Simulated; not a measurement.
# What other settings do to the phonons of CsBr (model cell, started as zinc blende), part 2 of 2

Which inputs matter for the phonons of CsBr (model cell, started as zinc blende), and which break the run?

DFT PBEsol, scalar-relativistic, plane waves, PAW.

So far, highest frequency on the path or at a solved wavevector (cm⁻¹): step 3 (phonons on a q mesh) 105.

The structure was built from a prototype and need not be the compound's stable phase.

## (4) Test: the unrelaxed cell

The change under test: the unrelaxed cell. Away from rest the second derivatives are not those of a minimum. Against the base run the input also has its own field response in place of the typed tensors and a cap on SCF iterations.

input.yaml reads:

```yaml
crystal:
  lattice:
    - [0.0, 3.94007, 3.94007]
    - [3.94007, 0.0, 3.94007]
    - [3.94007, 3.94007, 0.0]
  atoms:
    - { symbol: Cs, position: [0.0, 0.0, 0.0] }
    - { symbol: Br, position: [0.25, 0.25, 0.25] }
kpoints:
  mp_grid: { grid: [6, 6, 6] }
hamiltonian:
  xc: pbesol
scf:
  occupations: { method: fixed }
  max_iter: 100
output:
  eigenvalues: true
phonons:
  method: dfpt
  dielectric: true
  rigid_motions: translations
  qmesh: [2, 2, 2]
  temperatures: { t_max: 1000, t_step: 50 }
  qpath:
    path:
      - [[0.0, 0.0, 0.0], [-0.5, -0.5, 0.0], [-0.375, -0.375, 0.25]]
      - [[-0.375, 0.0, 0.375], [0.0, 0.0, 0.0], [0.0, 0.0, 0.5], [-0.5, -0.25, 0.25], [-0.5, -0.5, 0.0]]
    npoints: 10
```

Launch:

```sh
$ dft run input.yaml --threads 4 --pin off --max-ram 7168MiB --backend cpu --events-out ev --progress --plain --runs-dir out
```

Numbers of over 12 decimals in the logs are rounded to 6 here.

The program printed:

```text
[...]
Crystal: 2 atoms, lattice volume = 122.332 Å³
Basis set: ecut = 420 eV, 2421 PW (Γ), exchange–correlation on 80×80×80 points (8 copies of the dense FFT grid, shifted against one another)
Bands: 12, of which v1, the nominal top of the filled ones, is band 8 counted from 1 (7 counted from 0)
Symmetry: 24 space group operations
k-points: 46 of 216 (irreducible under 4 space group operations, time reversal used)
[...]
SCF iter   1: F=—  HF=-8325.621462 eV  |F-HF|=—  |Δ(HF+E_count)|=         —  Δρ=8.70e-4  dr2=1.09e-3  ethr=1.77e-3  ⟨swp⟩=5.7  Hψ=3198  notcnv=0  defer=87
[...]
SCF iter   7: F=-8325.621511 eV  HF=-8325.621511 eV  |F-HF|=2.55e-11  |Δ(HF+E_count)|=  5.06e-10  Δρ=3.58e-8  dr2=1.39e-12  ethr=1.00e-12  ⟨swp⟩=10.8  Hψ=4253  notcnv=0
SCF 1 converged in 7 iterations: F = -8325.621511 eV  dr2 = 1.39e-12
[...]
SCF converged after 7 iterations
Free energy (F): -8325.621511 eV
[...]
Internal energy: -8325.621511 eV  (E = F + TS)
E sigma→0 (E₀):  -8325.621511 eV
Fermi energy:    -0.310480 eV
[...]
--- Band table (eV; the first three rows and the last of 46) ---
  k-point 0: bands = [... 4 lower, -6.4974, -0.6002, -0.6002, -0.6002, 3.8353, 6.9369, 6.9369, 7.9656]
  k-point 1: bands = [... 4 lower, -6.4962, -0.6139, -0.5688, -0.5688, 4.2215, 6.7375, 6.7375, 7.6833]
  k-point 2: bands = [... 4 lower, -6.4966, -0.6016, -0.5073, -0.5073, 5.0653, 6.6865, 6.6865, 6.9104]
  k-point 45: bands = [... 4 lower, -6.3902, -0.6538, -0.4489, -0.3533, 5.4710, 5.9133, 7.1094, 7.3985]
[...]
ASR residual: 3.155e-5 → 0.000e0 eV/Å²; symmetrization residual: 6.116e-6 eV/Å²
  ASR residual per site (eV/Å²): 9.65e-6 3.16e-5
  Γ frequencies (cm⁻¹): 0.00 0.00 0.00 89.12 89.12 89.12
  ε∞ (high-frequency dielectric tensor):
        2.155019     0.000000     0.000000
       -0.000000     2.155019    -0.000000
        0.000000    -0.000000     2.155019
  ε⁰ (static dielectric tensor: ions relaxed, cell fixed):
        3.432983    -0.000000     0.000000
       -0.000000     3.432983    -0.000000
        0.000000    -0.000000     3.432983
  ε⁰ − ε∞ (ionic part):
        1.277964    -0.000000     0.000000
       -0.000000     1.277964     0.000000
        0.000000     0.000000     1.277964
[...]
Born effective charges Z* (e; rows j = field, columns β = displacement):
    site 0:
         1.12213   -0.00000   -0.00000
        -0.00000    1.12213   -0.00000
         0.00000   -0.00000    1.12213
    site 1:
        -1.12213    0.00000    0.00000
         0.00000   -1.12213    0.00000
        -0.00000    0.00000   -1.12213
  Z* charge neutrality: 6.775e-6 e pre-enforcement
[...]
optical modes at Γ without the LO–TO term, one row a degenerate level:
      ω (cm⁻¹)  modes    IR ((D/Å)²/amu)
         89.12      3             1.7464
  optical modes at Γ + LO–TO along q̂ = [1.0000, 0.0000, 0.0000]:
      ω (cm⁻¹)  modes    IR ((D/Å)²/amu)
         89.12      2             1.1643
        112.48      1             0.5821
  optical modes at Γ + LO–TO along q̂ = [0.0000, 1.0000, 0.0000]:
      ω (cm⁻¹)  modes    IR ((D/Å)²/amu)
         89.12      2             1.1643
        112.48      1             0.5821
  optical modes at Γ + LO–TO along q̂ = [0.0000, 0.0000, 1.0000]:
      ω (cm⁻¹)  modes    IR ((D/Å)²/amu)
         89.12      2             1.1643
        112.48      1             0.5821
--- Phonons (arbitrary-q DFPT): 3 irreducible q on the 2×2×2 mesh ---
[...]
interpolated dispersion: 63 rows × 6 modes
[...]
```

The job ended after 20 s (4 threads of Arm Neoverse V2, shared host; peak memory 0.69 GiB).

The run finished. A setting was moved off its sound value on purpose, so it serves as a test and not as the result.

The fault put into the input: phonons at the unrelaxed input cell.

## (5) Test: quadrupoles on

The change under test: quadrupoles on. Quadrupoles are the next order of the long-range response. Against the base run the input also has its own field response in place of the typed tensors and no q mesh.

input.yaml reads:

```yaml
crystal:
  lattice:
    - [0.0, 4.0086544917, 4.0086544917]
    - [4.0086544917, 0.0, 4.0086544917]
    - [4.0086544917, 4.0086544917, 0.0]
  atoms:
    - { symbol: Cs, position: [0.0, 0.0, 0.0] }
    - { symbol: Br, position: [0.25, 0.25, 0.25] }
kpoints:
  mp_grid: { grid: [6, 6, 6] }
hamiltonian:
  xc: pbesol
scf:
  occupations: { method: fixed }
output:
  eigenvalues: true
phonons:
  method: dfpt
  dielectric: true
  rigid_motions: translations
  dynamical_quadrupoles: true
```

The program printed:

```text
[...]
Crystal: 2 atoms, lattice volume = 128.833 Å³
Basis set: ecut = 420 eV, 2565 PW (Γ), exchange–correlation on 80×80×80 points (8 copies of the dense FFT grid, shifted against one another)
Bands: 12, of which v1, the nominal top of the filled ones, is band 8 counted from 1 (7 counted from 0)
Symmetry: 24 space group operations
k-points: 46 of 216 (irreducible under 4 space group operations, time reversal used)
[...]
SCF iter   1: F=—  HF=-8325.630208 eV  |F-HF|=—  |Δ(HF+E_count)|=         —  Δρ=8.20e-4  dr2=8.87e-4  ethr=1.77e-3  ⟨swp⟩=6.0  Hψ=3233  notcnv=0  defer=85
[...]
SCF iter   6: F=-8325.630559 eV  HF=-8325.630559 eV  |F-HF|=2.71e-10  |Δ(HF+E_count)|=   3.73e-8  Δρ=1.74e-7  dr2=2.15e-11  ethr=1.00e-12  ⟨swp⟩=9.7  Hψ=4827  notcnv=0
SCF 1 converged in 6 iterations: F = -8325.630559 eV  dr2 = 2.15e-11
[...]
phonons.dynamical_quadrupoles, q = [0.0230, 0.0377, 0.0319]: solved on the whole k mesh, with every displacement of the atoms that it solves, because it does not carry the k mesh onto itself
[...]
SCF converged after 6 iterations
Free energy (F): -8325.630559 eV
[...]
Internal energy: -8325.630559 eV  (E = F + TS)
E sigma→0 (E₀):  -8325.630559 eV
Fermi energy:    -0.570960 eV
[...]
--- Band table (eV; the first three rows and the last of 46) ---
  k-point 0: bands = [... 4 lower, -6.8452, -0.8103, -0.8103, -0.8103, 3.5309, 6.6230, 6.6230, 7.5689]
  k-point 1: bands = [... 4 lower, -6.8444, -0.8272, -0.7840, -0.7840, 3.8980, 6.4343, 6.4343, 7.2915]
  k-point 2: bands = [... 4 lower, -6.8448, -0.8278, -0.7326, -0.7326, 4.7173, 6.3794, 6.3794, 6.5359]
  k-point 45: bands = [... 4 lower, -6.7600, -0.8688, -0.6918, -0.6071, 5.1894, 5.6228, 6.7482, 6.9651]
[...]
ASR residual: 1.046e-4 → 0.000e0 eV/Å²; symmetrization residual: 4.327e-6 eV/Å²
  ASR residual per site (eV/Å²): 1.05e-4 3.65e-5
  Γ frequencies (cm⁻¹): 0.00 0.00 0.00 79.85 79.85 79.85
  ε∞ (high-frequency dielectric tensor):
        2.098213     0.000000    -0.000000
       -0.000000     2.098213     0.000000
        0.000000    -0.000000     2.098213
  ε⁰ (static dielectric tensor: ions relaxed, cell fixed):
        3.611839    -0.000000    -0.000000
       -0.000000     3.611839     0.000000
        0.000000    -0.000000     3.611839
  ε⁰ − ε∞ (ionic part):
        1.513626    -0.000000    -0.000000
       -0.000000     1.513626     0.000000
       -0.000000     0.000000     1.513626
[...]
Born effective charges Z* (e; rows j = field, columns β = displacement):
    site 0:
         1.12296    0.00000    0.00000
        -0.00000    1.12296   -0.00000
        -0.00000   -0.00000    1.12296
    site 1:
        -1.12296   -0.00000   -0.00000
         0.00000   -1.12296    0.00000
         0.00000    0.00000   -1.12296
  Z* charge neutrality: 5.718e-6 e pre-enforcement
[...]
optical modes at Γ without the LO–TO term, one row a degenerate level:
      ω (cm⁻¹)  modes    IR ((D/Å)²/amu)
         79.85      3             1.7490
  optical modes at Γ + LO–TO along q̂ = [1.0000, 0.0000, 0.0000]:
      ω (cm⁻¹)  modes    IR ((D/Å)²/amu)
         79.85      2             1.1660
        104.77      1             0.5830
  optical modes at Γ + LO–TO along q̂ = [0.0000, 1.0000, 0.0000]:
      ω (cm⁻¹)  modes    IR ((D/Å)²/amu)
         79.85      2             1.1660
        104.77      1             0.5830
  optical modes at Γ + LO–TO along q̂ = [0.0000, 0.0000, 1.0000]:
      ω (cm⁻¹)  modes    IR ((D/Å)²/amu)
         79.85      2             1.1660
        104.77      1             0.5830
  Dynamical quadrupoles Q (e·Å), at zero macroscopic field:
    site 0          xx        yy        zz        yz        xz        xy
      x        -0.0000   -0.0000   -0.0000    0.8629   -0.0000    0.0000
      y         0.0000    0.0000    0.0000    0.0000    0.8629   -0.0000
      z        -0.0000   -0.0000    0.0000    0.0000    0.0000    0.8629
    site 1          xx        yy        zz        yz        xz        xy
      x        -0.0000   -0.0000   -0.0000    1.0026   -0.0000    0.0000
      y         0.0000    0.0000    0.0000    0.0000    1.0026   -0.0000
      z        -0.0000   -0.0000    0.0000    0.0000    0.0000    1.0026
  Q's dependence on the step in q: 6.15e-5 e·Å; a scale of what the loops' stops leave: 3.80e-4 e·Å; fit residual: 3.54e-6 e·Å
  Born charges from the same solves miss those of the field response on the same k-mesh (before the sum rule is enforced) by 8.16e-6 e
  Clamped-ion proper piezoelectric tensor, from the sum of Q over the cell (C/m²):
                    xx        yy        zz        yz        xz        xy
      x        0.00000  -0.00000  -0.00000  -0.11600   0.00000  -0.00000
      y       -0.00000   0.00000  -0.00000   0.00000  -0.11600   0.00000
      z        0.00000  -0.00000   0.00000  -0.00000   0.00000  -0.11600
```

It took 4.1 min on 4 threads; peak memory 4 GiB; 15 min of CPU time.

This step gave:

```yaml
sum_rule_residual_before_enforcement: 1.05e-4 eV/Å²
```

Without the LO-TO term. Patterns of degenerate modes are one choice out of their space. The modes at Γ (shares of kinetic energy by element, %):

```tsv
mode	frequency (cm⁻¹)	symmetry	Cs %	Br %
1	0.0	acoustic	62	38
2	0.0	acoustic	62	38
3	0.0	acoustic	62	38
4	79.8	T2	38	62
5	79.8	T2	38	62
6	79.8	T2	38	62
```

With quadrupoles on the modes at Γ move by less than 0.1 cm⁻¹.

## (6) Test: Gaussian smearing 0.01 eV

The change under test: Gaussian smearing 0.01 eV. Smearing changes how the states near the Fermi level or the gap screen a displacement. Against the base run the input also has no typed dielectric and Born tensors.

input.yaml, the sections that differ from step 5:

```yaml
scf:
  occupations: { method: gaussian, width: 0.01 }
phonons:
  method: dfpt
  qmesh: [2, 2, 2]
  temperatures: { t_max: 1000, t_step: 50 }
  qpath:
    path:
      - [[0.0, 0.0, 0.0], [-0.5, -0.5, 0.0], [-0.375, -0.375, 0.25]]
      - [[-0.375, 0.0, 0.375], [0.0, 0.0, 0.0], [0.0, 0.0, 0.5], [-0.5, -0.25, 0.25], [-0.5, -0.5, 0.0]]
    npoints: 10
# crystal, kpoints, hamiltonian, output: as in step 5
```

The program printed:

```text
[...]
Crystal: 2 atoms, lattice volume = 128.833 Å³
Basis set: ecut = 420 eV, 2565 PW (Γ), exchange–correlation on 80×80×80 points (8 copies of the dense FFT grid, shifted against one another)
Bands: 12, of which v1, the nominal top of the filled ones, is band 8 counted from 1 (7 counted from 0)
Symmetry: 24 space group operations
k-points: 16 of 216 (time reversal used)
[...]
SCF iter   1: F=—  HF=-8325.630186 eV  |F-HF|=—  |Δ(HF+E_count)|=         —  Δρ=8.24e-4  dr2=9.04e-4  ethr=1.77e-3  ⟨swp⟩=8.4  Hψ=1467  notcnv=0
[...]
SCF iter   7: F=-8325.630559 eV  HF=-8325.630559 eV  |F-HF|=1.46e-11  |Δ(HF+E_count)|=  2.26e-10  Δρ=3.38e-8  dr2=1.00e-12  ethr=1.00e-12  ⟨swp⟩=7.0  Hψ=936  notcnv=0
SCF 1 converged in 7 iterations: F = -8325.630559 eV  dr2 = 1.00e-12
[...]
iter 1 solved again at ethr=2.14e-7 eV; its pass at ethr=3.10e-3 eV (dr2=3.42e-5 eV) is discarded
SCF iter   1: F=—  HF=-8325.630558 eV  |F-HF|=—  |Δ(HF+E_count)|=         —  Δρ=3.98e-7  dr2=9.48e-11  ethr=2.14e-7  ⟨swp⟩=3.8  Hψ=2132  notcnv=0
eigensolver tolerance schedule: the retry pair's looser diagonalisation over-reported the residual by 360339.76 of it (diagonalisation noise at an unbounded share of the residual, at the tolerance the schedule requests for it); recorded, not acted on — ethr = c·dr2/N_el stays at c = 1.0e-1
[...]
SCF iter   2: F=—  HF=-8325.630559 eV  |F-HF|=—  |Δ(HF+E_count)|=   5.19e-7  Δρ=2.15e-7  dr2=3.49e-11  ethr=1.00e-12  ⟨swp⟩=4.9  Hψ=598  notcnv=0
[...]
SCF iter   4: F=-8325.630559 eV  HF=-8325.630559 eV  |F-HF|=0.00e0  |Δ(HF+E_count)|=  1.82e-12  Δρ=7.14e-8  dr2=3.19e-12  ethr=1.00e-12  ⟨swp⟩=2.1  Hψ=386  notcnv=0
SCF 2 converged in 4 iterations: F = -8325.630559 eV  dr2 = 3.19e-12
k-points: 46 of 216 (irreducible under 4 space group operations, time reversal used)
[...]
SCF iter   3: F=-8325.630559 eV  HF=-8325.630559 eV  |F-HF|=1.82e-12  |Δ(HF+E_count)|=  7.28e-12  Δρ=1.37e-7  dr2=1.31e-11  ethr=1.00e-12  ⟨swp⟩=1.0  Hψ=1288  notcnv=0
SCF 3 converged in 3 iterations: F = -8325.630559 eV  dr2 = 1.31e-11
[...]
SCF converged after 7 iterations
Free energy (F): -8325.630559 eV
[...]
Internal energy: -8325.630559 eV  (E = F + TS)
E sigma→0 (E₀):  -8325.630559 eV
Fermi energy:    1.479988 eV
[...]
--- Band table (eV; the first three rows and the last of 16) ---
  k-point 0: bands = [... 4 lower, -6.8452, -0.8103, -0.8103, -0.8103, 3.5309, 6.6230, 6.6230, 7.5689]
  k-point 1: bands = [... 4 lower, -6.8444, -0.8272, -0.7840, -0.7840, 3.8980, 6.4343, 6.4343, 7.2915]
  k-point 2: bands = [... 4 lower, -6.8448, -0.8278, -0.7326, -0.7326, 4.7173, 6.3794, 6.3794, 6.5359]
  k-point 15: bands = [... 4 lower, -6.7529, -0.9236, -0.6513, -0.5710, 5.1278, 5.5031, 7.2134, 7.3813]
[...]
ASR residual: 4.037e-5 → 0.000e0 eV/Å²; symmetrization residual: 5.558e-6 eV/Å²
  ASR residual per site (eV/Å²): 9.11e-6 4.04e-5
  Γ frequencies (cm⁻¹): 0.00 0.00 0.00 79.85 79.85 79.85
  Unit cell's response to a homogeneous field, on a k mesh of 6×6×6: 1 representative field direction (Σ response iterations 8)
  ε∞ (high-frequency dielectric tensor):
        2.098214     0.000000    -0.000000
       -0.000000     2.098214     0.000000
        0.000000     0.000000     2.098214
  ε⁰ (static dielectric tensor): not given — the deck does not say what the cell's rigid motions are, and on a molecule in a box or a wire the rigid rotations would enter the sum over the modes at Γ. For a crystal or a slab, whose only rigid motions are the translations, set phonons.rigid_motions: translations.
  Born effective charges Z* (e; rows j = field, columns β = displacement):
    site 0:
         1.12296    0.00000   -0.00000
         0.00000    1.12296    0.00000
        -0.00000   -0.00000    1.12296
    site 1:
        -1.12296   -0.00000    0.00000
        -0.00000   -1.12296   -0.00000
         0.00000    0.00000   -1.12296
  Z* charge neutrality: 6.042e-6 e pre-enforcement
[...]
optical modes at Γ without the LO–TO term, one row a degenerate level:
      ω (cm⁻¹)  modes    IR ((D/Å)²/amu)
         79.85      3             1.7490
  optical modes at Γ + LO–TO along q̂ = [1.0000, 0.0000, 0.0000]:
      ω (cm⁻¹)  modes    IR ((D/Å)²/amu)
         79.85      2             1.1660
        104.77      1             0.5830
  optical modes at Γ + LO–TO along q̂ = [0.0000, 1.0000, 0.0000]:
      ω (cm⁻¹)  modes    IR ((D/Å)²/amu)
         79.85      2             1.1660
        104.77      1             0.5830
  optical modes at Γ + LO–TO along q̂ = [0.0000, 0.0000, 1.0000]:
      ω (cm⁻¹)  modes    IR ((D/Å)²/amu)
         79.85      2             1.1660
        104.77      1             0.5830
--- Phonons (arbitrary-q DFPT): 3 irreducible q on the 2×2×2 mesh ---
[...]
interpolated dispersion: 63 rows × 6 modes
[...]
```

The job ended after 22 s (4 threads; peak memory 0.71 GiB).

Numbers from this step:

```yaml
sum_rule_residual_before_enforcement: 4.04e-5 eV/Å²
miss_of_the_charge_sum_rule: 6.04e-6 e
mean_frequency: 55.6 cm⁻¹
```

Frequencies (cm⁻¹) solved at each irreducible wavevector; negative means imaginary. Frequencies by wavevector, by row:

```tsv
q in reciprocal lattice units	star	mode 1	mode 2	mode 3	mode 4	mode 5	mode 6
0 0 0	1	0	0	0	79.8	79.8	79.8
0 0 -0.5	4	11.8	11.8	61.5	79	79	80
0 -0.5 -0.5	3	22.2	22.2	63.7	78	78	78.2
```

Without the LO-TO term. Patterns of degenerate modes are one choice out of their space. The modes at Γ (shares of kinetic energy by element, %):

```tsv
mode	frequency (cm⁻¹)	symmetry	Cs %	Br %
1	0.0	acoustic	62	38
2	0.0	acoustic	62	38
3	0.0	acoustic	62	38
4	79.8	T2	38	62
5	79.8	T2	38	62
6	79.8	T2	38	62
```

With Gaussian smearing 0.01 eV the modes on the same q mesh, paired by rank, move by less than 0.1 cm⁻¹. The gap is many times the width, so the smearing changes the occupations by next to nothing.

## (7) Results

| Item | Value |
| --- | --- |
| highest optical mode at the zone centre (no LO-TO term), base | 79.8 cm⁻¹ |
| lowest optical zone-centre mode, base | 79.8 cm⁻¹ |
| highest optical mode at the zone centre (no LO-TO term), quadrupoles on | 79.8 cm⁻¹ |
| lowest optical zone-centre mode, quadrupoles on | 79.8 cm⁻¹ |
| highest optical mode at the zone centre (no LO-TO term), Gaussian smearing 0.01 eV | 79.8 cm⁻¹ |
| lowest optical zone-centre mode, Gaussian smearing 0.01 eV | 79.8 cm⁻¹ |

**Reading.** Of the tests that ran, the largest move (10.5 cm⁻¹) comes with the unrelaxed cell. With the unrelaxed cell the modes on the same q mesh, paired by rank, move by up to 10.5 cm⁻¹, and the result is not to be trusted. With quadrupoles on the modes at Γ move by less than 0.1 cm⁻¹. With Gaussian smearing 0.01 eV the modes on the same q mesh, paired by rank, move by less than 0.1 cm⁻¹. The gap is many times the width, so the smearing changes the occupations by next to nothing. The program warns that the interpolation holds no quadrupole term, so branches close to Γ can be off in this crystal. Spin-orbit coupling is left out, which can matter for the heavy elements here. The starting cell was built on a prototype and not taken from a measurement, so the phase need not exist. These are harmonic frequencies at zero temperature: anharmonic shifts, linewidths and thermal expansion are left out.

[Logs are printed without paths, hosts, clocks, repeated set-up lines and the standing remarks that a program may print on its own settings, such as how far it seeks lower states.]

[Hosts, paths, dates, database ids (printed as entryN), source tags and the programs' standing remarks are cut or masked in the printed files.]
